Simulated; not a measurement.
```
How Zr(0001) screens a field
1.0
     3.23000    0.00000    0.00000
     1.61500    2.79726    0.00000
     0.00000    0.00000   28.29078
Zr
5
Direct
  0.00000 0.00000 0.31812
  0.66667 0.66667 0.40906
  0.00000 0.00000 0.50000
  0.66667 0.66667 0.59094
  0.00000 0.00000 0.68188
# method: plane-wave DFT, r2SCAN, built-in PAW (and 1 further level or step)
# program: unnamed code
# settings of one run: cutoff 500 eV, 18×18×1 k-mesh, smearing width 0.1 eV, metal Zr, face 0001, 5 layers
# cost: 10 runs, 5.2 min in all on 4 threads of Arm Neoverse V2, shared host (the runs of this entry)
# notes: The program’s warnings: xc potential rough in thin density. The atoms are held at bulk positions with the tabulated experimental lattice constant.
# work function: 4.28 eV
# image plane, upper face: 2.46 Å
# induced electrons on the upper face over ε₀E: -1.00
# equivalent conductor thickness p/(ε₀AE): 15.3 Å
# inner field over outer field: 0.00170
```

[Logs are printed without paths, hosts, clocks, repeated set-up lines and the standing remarks that a program may print on its own settings, such as how far it seeks lower states.]

[Hosts, paths, dates, database ids (printed as entryN), source tags and the programs' standing remarks are cut or masked in the printed files.]

[Maps of the electrostatic potential energy from the program leave out the sawtooth potential of an applied field or a dipole correction, so their vacuum need not be flat; planar profiles and work functions include it.]
